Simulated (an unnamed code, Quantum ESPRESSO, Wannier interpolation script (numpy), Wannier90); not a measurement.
# 1 ML V on Ta(001), 1 substrate layers: anomalous Hall and Nernst conductivities from Wannier functions, part 3 of 3

How large a transverse current does the Berry curvature of 1 ML V on Ta(001), 1 substrate layers drive, and how does it follow the filling?

Quantum ESPRESSO and Wannier90; PBE, plane waves, spinors with spin–orbit coupling; Wannier interpolation.

So far. Step 2 (SCF on spinors): The run ends ferromagnetic, in the typed pattern.

## (9) Berry-phase sums

Level of this step: Wannier interpolation of PBE plane-wave DFT on spinors with spin-orbit coupling, PseudoDojo norm-conserving fully relativistic potentials; rigid bands, intrinsic parts; majority spin along the axis (Wannier interpolation script (numpy)).

Now the model is summed over the zone. Several meshes show the convergence; the finer ones use the symmetry of the state to skip equivalent points.

A script takes Wannier90's subspace and gauge as they are, with no iterations of its own, and reads the exact spin matrices. Pairs of states closer than 0.02 eV are damped in the spin and orbital sums (the key broadening serves the optics alone). Meshes are rounded to multiples of the Wannier mesh, and the results are averaged over the point group, which imposes its zeros and equalities. The key l_leaves_out drops the listed p shells from the orbital operator. The cell holds 15.5 Å along the normal, vacuum included. Logs give S/cm of that cell; tables and results give the sheet's conductance, and components with a current or field along the normal have no meaning. The axis is that of the majority spin, which the programs print as a positive magnetization.

berry.in reads:

```
seed = w
model = wannier90
reduce_mesh = true
fermi_energy = 0.47013
temperature = 200
threads = 4
electrons = 10
moments = -0.000 -0.000 -0.369  0.000 -0.000 1.981
meshes = 48 48 1  104 104 1  160 160 1
outer_window = -5.19 31.55
frozen_window = -5.19 3.47
l_leaves_out = 2 5  # p shells of the metals
broadening = 0.05
plane = -0.5 -0.5 -0.0  1 0 0  0 1 0
plane_points = 61
node_window = 0.2
node_mesh = 14
```

The run is started by

```
$ python berry.py berry.in
```

The program printed:

```text
Wannier interpolation of Berry-phase quantities

 bands 160, functions 36, k-points 16 (4 4 1), neighbours 6
 states in the outer window: 134 to 158; frozen: 20 to 22
 subspace: Omega_I = 37.6236 A^2 [...]; least singular value of the projections 1.11e-01; [...]; share on the trial orbitals 0.9610
 total spread 64.9054 A^2
   n      centre (A)                     spread (A^2)
   1    0.0000    0.0000    7.0558     2.7521
   2    0.0000    0.0000    7.0515     2.6172
   3    0.0000    0.0000    6.6265     3.1044
   4    0.0000    0.0000    6.4965     3.1203
   5    0.0000    0.0000    6.7680     2.8577
   6    0.0000    0.0000    6.7089     2.7524
[...]
sums are averaged over 8 operations of the point group (4 with time reversal)
 Fermi level of the model for 10 electrons at 200 K: 0.5072 eV (+37 meV from the typed one)
 model ready after 2 s

 anomalous Hall conductivity at the Fermi level (S/cm)
   mesh            T = 0: yz          zx          xy    |  T: yz          zx          xy       seconds   points summed
   48   48    1          0.0         0.0      -195.8  |         0.0         0.0      -129.7       1.4      2304
  104  104    1          0.0         0.0      -151.3  |         0.0         0.0      -110.8       1.0      1680
  160  160    1          0.0         0.0      -112.1  |         0.0         0.0      -114.9       2.1      3696
 mesh 48 48 1: spin Hall z:xy x:yz y:zx     -50.3      -3.9     -57.5; orbital    1284.7    -131.9     526.0; Nernst   0.000   0.000  -0.088
 mesh 104 104 1: spin Hall z:xy x:yz y:zx     -46.1      -3.9     -55.8; orbital    1284.8    -131.7     525.7; Nernst   0.000   0.000  -0.057
 mesh 160 160 1: spin Hall z:xy x:yz y:zx     -47.4      -3.9     -56.3; orbital    1285.1    -131.8     525.5; Nernst   0.000   0.000  -0.060
 largest part removed by the averaging on the shifted mesh 48 48 1 (noise of model and mesh): ahc 0, shc 2, ohc 4

 at the Fermi level, T = 200 K: states below 10.000, density of states 1.602 /eV a cell
 anomalous Nernst conductivity yz zx xy (A/(m K)):     0.000     0.000    -0.060
 plasma energies xx yy zz (eV):    1.862    1.862    0.000
 spin moment of the model (muB):    0.000    0.000    1.641
 orbital moment about the atoms (muB):   0.0000   0.0000  -0.0585
 spin Hall conductivity ((hbar/e) S/cm); rows current, columns field
   x         0.0        0.0        0.0
             0.0        0.0       -3.9
             0.0       56.3        0.0
   y         0.0        0.0        3.9
             0.0        0.0        0.0
           -56.3        0.0        0.0
   z         0.0      -47.4        0.0
            47.4        0.0        0.0
             0.0        0.0        0.0
 orbital (atom-centred) Hall conductivity ((hbar/e) S/cm); rows current, columns field
   x         0.0        0.0        0.0
             0.0        0.0     -131.8
             0.0     -525.5        0.0
   y         0.0        0.0      131.8
             0.0        0.0        0.0
           525.5        0.0        0.0
   z         0.0     1285.1        0.0
         -1285.1        0.0        0.0
             0.0        0.0        0.0
 Berry curvature dipole D_ab:   0.0000   0.0077   0.0000  -0.0077   0.0000   0.0000   0.0000   0.0000   0.0000

[...]
curvature map on 61 x 61 points: largest |Omega| x y z (A^2)       16.8       16.8      324.6

 touching points of neighbouring bands within 0.2 eV: 0 found (0 s; the search isn't exhaustive)
    k (fractional)              lower band  E-EF (eV)  Chern number

 done after 9 s
```

The job ended after 9.1 s (4 threads of Intel Xeon Platinum 8375C at 2.90GHz (Ice Lake), shared host; peak memory 0.24 GiB).

Counting electrons on the dense mesh moves the Fermi energy by +37 meV from the typed one; the mesh and smearing of the self-consistent run and the miss of the model all enter. All sums of the script use the moved value.

The model follows the run's bands within 1.5 eV of the Fermi energy to 24 meV r.m.s. and 141 meV at worst, inside the 50 and 400 meV that were set as limits.

On the meshes from coarse to fine the Hall conductance at 200 K reads -0.519, -0.443 and -0.459 e²/h. The last step changes it by about 4 %.

On the meshes from coarse to fine the spin Hall component z:xy at 200 K reads -0.201, -0.184 and -0.190 (hbar/e) e²/h. The last step changes it by about 3 %, so at the Fermi energy the sum has settled for this model.

T = 200 K, mesh [160, 160, 1]. Table of anomalous Hall conductivity, xy by shift of the Fermi energy, zero at the neutral filling:

```csv
shift of the Fermi energy (eV),"anomalous Hall conductivity, xy (e²/h)"
-1.50,-0.074
-1.40,-1.06
-1.35,-0.954
-1.25,-0.349
-1.20,0.024
-1.10,-0.537
-1.00,-2.17
-0.95,-2.38
-0.85,-3.06
-0.75,-0.513
-0.70,-0.338
-0.60,0.6
-0.55,0.186
-0.45,1.14
-0.35,1.06
-0.30,0.25
-0.20,-1.35
-0.10,-1.25
-0.05,-0.593
0.00,-0.459
0.05,-0.354
0.10,-0.082
0.20,0.451
0.30,0.474
0.35,-0.547
0.45,-1.01
0.55,-0.471
0.60,1.22
0.70,1.37
0.75,1.98
0.85,2.77
0.95,2.53
1.00,2.16
1.10,1.29
1.20,0.225
1.25,-0.291
1.35,-0.154
1.40,0.394
1.50,0.112
```

T = 200 K, mesh [160, 160, 1]. Spin Hall conductivity, z:xy against shift of the Fermi energy, zero at the neutral filling:

shift of the Fermi energy (eV), spin Hall conductivity, z:xy ((hbar/e) e²/h) and a bar from the least value:
```
    -1.50       0.02 ##########
    -1.35      -0.12 #######
    -1.20       0.16 #############
    -1.05       0.14 #############
    -0.95       0.62 #######################
    -0.80       0.97 ##############################
    -0.65       0.42 ###################
    -0.50      -0.33 ###
    -0.35      -0.47 
    -0.20       0.42 ##################
    -0.05       0.06 ###########
     0.00      -0.19 ######
     0.05      -0.26 ####
     0.20      -0.17 ######
     0.35      -0.29 ####
     0.50       0.23 ##############
     0.65      -0.03 #########
     0.80       0.20 ##############
     0.95      -0.44 #
     1.05       0.81 ###########################
     1.20       0.04 ###########
     1.35      -0.39 ##
     1.50      -0.04 #########
```

Sign(Ω) log10(1 + |Ω|/Å²), Ω along z of the filled states over k along [1.0, 0.0, 0.0] and k along [0.0, 1.0, 0.0].

Ten even steps from '_' (-0.86) to '@' (0.93), each cell a mean:
```
++++++........::::::--==++##%%%%**++==--::::..........++++++
++++::__........::--====++**####**++====--::........__::++++
--____..--**..::========++++++++++++++++====::..**--..____--
......==**::==**####++++============++++##**++--::**==......
......==--++**######**++++++====++++++**####****==::==......
::::__::++**########******************++**######**++::__..::
::::--==########**++******######******++==**####****==::::::
----====********++****######%%####******++++++****++====----
====++====++++******####%%@@@@@@@@%%####******++++++++++====
******++====++****####%%%%********@@%%####****++====++******
####**++====++**####%%@@##********##@@%%####**++====++**####
####**++====++**####%%@@##********##@@%%####**++====++**####
****++++==++++******##%%%%******##@@%%####****++++++++******
======++++++**********##%%@@@@@@@@%%####******++++++++++====
----==++********++++**##############****++==++**++++++==----
::::--++****####**==++****######******++==**##****++==::::::
....__::++**######**++****************++**####****==::__....
......==::==**********++++++====++++++**********==::==......
......==++::==++****++++==========++++++**++++--::**==......
--____..::**..::======++++++++++++++++++==--....**::..____--
++++::__........::--==++++**####**++====--::____....__::++++
++++++........::::::--==++##%%%%**++==--::::..........++++++
```
Columns: k along [1.0, 0.0, 0.0] from -0.5 to 0.5; rows upwards: k along [0.0, 1.0, 0.0] from -0.5 to 0.5.

## (10) Spin Hall conductivity by postw90

postw90 gives one component by its own formula, as a check of size and sign.

w.win reads:

```
(the same file with)
berry = true
berry_task = shc
shc_method = qiao
berry_kmesh = 48 48 1
shc_alpha = 1
shc_beta = 2
shc_gamma = 3
kubo_adpt_smr = false
kubo_smr_fixed_en_width = 0.02
fermi_energy_min = -0.5299
fermi_energy_max = 1.4701
fermi_energy_step = 0.1
```

The run is started by

```
$ OMP_NUM_THREADS=1 mpirun -n 4 postw90.x w > shc.out
```

The program printed:

```text
[excerpt: banners, tables of k-points and intermediate centres left out]
                                    SYSTEM
                                    ------
                              Lattice Vectors (Ang)
                    a_1     3.302560   0.000000   0.000000
                    a_2     0.000000   3.302560   0.000000
                    a_3     0.000000   0.000000  15.489875
                   Unit Cell Volume:     168.94656  (Ang^3)
                        Reciprocal-Space Vectors (Ang^-1)
                    b_1     1.902520   0.000000   0.000000
                    b_2     0.000000   1.902520   0.000000
                    b_3     0.000000   0.000000   0.405632
 *----------------------------------------------------------------------------*
 |   Site       Fractional Coordinate          Cartesian Coordinate (Ang)     |
 +----------------------------------------------------------------------------+
 | ta   1   0.00000   0.00000   0.45191   |    0.00000   0.00000   7.00000    |
 | v    1   0.50000   0.50000   0.54809   |    1.65128   1.65128   8.48988    |
 *----------------------------------------------------------------------------*
 *-------------------------------- POSTW90 -----------------------------------*
 |  Number of Wannier Functions               :                36             |
 |  Number of electrons per state             :                 1             |
 |  Scissor shift applied to conduction bands :             0.000             |
 |  Number of valence bands                   :       not defined             |
 |  Fermi energy     :      21 steps from   -0.530 to    1.470 eV             |
 |  Output verbosity (1=low, 5=high)          :                 1             |
 |  Timing Level (1=low, 5=high)              :                 1             |
[... cut ...]
 | Completeness relation is fully satisfied [Eq. (B1), PRB 56, 12847 (1997)]  |
 +----------------------------------------------------------------------------+
 |                  b_k Vectors (Ang^-1) and Weights (Ang^2)                  |
 |                  ----------------------------------------                  |
 |            No.         b_k(x)      b_k(y)      b_k(z)        w_b           |
 |            ---        --------------------------------     --------        |
 +----------------------------------------------------------------------------+
 |                           b_k Directions (Ang^-1)                          |
 |                           -----------------------                          |
 |            No.           x           y           z                         |
 |            ---        --------------------------------                     |
 +----------------------------------------------------------------------------+
 Reading restart information from file w.chk :
 written on   at 00:31:51 ... done
 Reading overlaps from w.mmn in get_AA_R
 Computed and read Wannier centres different. This can happen for guiding_centres=T
 Reading spin matrices from w.spn in get_SS_R : Created
 Reading spin matrices from w.spn in get_SHC_R : Created
 Reading overlaps from w.mmn in get_SHC_R
 Properties calculated in module  b e r r y
   * Spin Hall Conductivity
     Qiao's SHC (Phys.Rev.B 98.214402)
     Fermi energy scan
 Calculation started
 Interpolation grid: 48 48 1
 Using fixed smearing
       fixed smearing width    0.020 eV
 Output data files related to Spin Hall conductivity:
   * w-shc-fermiscan.dat
 All done: postw90 exiting
```

T = 0 K, mesh [48, 48, 1]. Spin Hall conductivity, z:xy against shift of the Fermi energy, zero at the Fermi energy typed for the model:

```csv
shift of the Fermi energy (eV),"spin Hall conductivity, z:xy ((hbar/e) e²/h)"
-1.000,0.049
-0.900,0.898
-0.800,1.36
-0.700,-0.046
-0.600,0.362
-0.500,0.218
-0.400,-0.814
-0.300,-0.39
-0.200,0.634
-0.100,0.205
0.000,-0.074
0.100,-0.377
0.200,-0.175
0.300,-0.132
0.400,-0.243
0.500,0.121
0.600,0.054
0.700,0.054
0.800,-0.088
0.900,-0.222
1.000,-0.176
```

The scan is centred on the Fermi energy typed for the model. At zero temperature and on this coarse mesh it is a rough check: at zero shift it gives -0.074 against -0.190 from the script's dense sum, whose Fermi energy is moved by +37 meV.

## (11) Size in conductance quanta

The log gives -114.9 S/cm for a cell 15.49 Å high. A sheet's conductance is that value times the height: -114.9 S/cm × 15.49×10⁻⁸ cm = -1.779×10⁻⁵ S. One quantum is e²/h = 3.874×10⁻⁵ S, so the sheet carries -0.459 e²/h, whatever the vacuum.

## (12) Outcome

```json
{"state": "ferromagnetic", "anomalous Hall conductivity at 200 K, σ_xy": "-0.459 e²/h", "anomalous Nernst conductivity at 200 K": "-0.092 nA/K, in doubt", "spin Hall conductivity z:xy (spin:current,field) at 200 K": "-0.19 (hbar/e) e²/h", "Wannier functions": "36, miss along the path 24 meV r.m.s. near the Fermi energy"}
```

What this shows: At 200 K the intrinsic Hall conductivity of the sheet is -0.459 e²/h. The spin Hall conductivity z:xy is -0.19 (hbar/e) e²/h. Within ±1.0 eV this spin Hall component is largest in size, about 1.2, with the Fermi energy shifted by -0.85 eV, and it changes sign in that range; away from zero shift the mesh wasn't checked. In doubt: the Nernst value (on a common mesh the model from a second program gives -1.48 against -0.0923 for one component). A shift of the Fermi energy by ±0.1 eV moves the largest component between -1.25 and -0.082 e²/h, so doping, disorder or another functional can change it much. The curvature is concentrated in small spots (up to 325 Å² on the map), which is why the sums need dense meshes. In the results only the spin Hall component with the spin along the moments is given; where spin–orbit splittings are small, it also hangs on the damping of close pairs (0.02 eV here). Only the intrinsic part is computed; wherever there are carriers, scattering adds side-jump and skew parts of either sign. The typed magnetic state was kept; it was not shown to be the lowest, and a real sample may order otherwise. The atoms were not relaxed.

[Logs and program files are shortened in this print: banners, set-up blocks, solver, clock and traceback lines can be left out without a mark of their own.]

[Logs are printed without paths, hosts, clocks, repeated set-up lines and the standing remarks that a program may print on its own settings, such as how far it seeks lower states.]

[Hosts, paths, dates, database ids (printed as entryN), source tags and the programs' standing remarks are cut or masked in the printed files.]

[Where a cell is said to come from a database of computed structures, the database is the Materials Project.]

[Lattice constants of own cells that a recipe calls measured were typed without a cited source.]

[This study's Quantum ESPRESSO runs used version 7.5.]
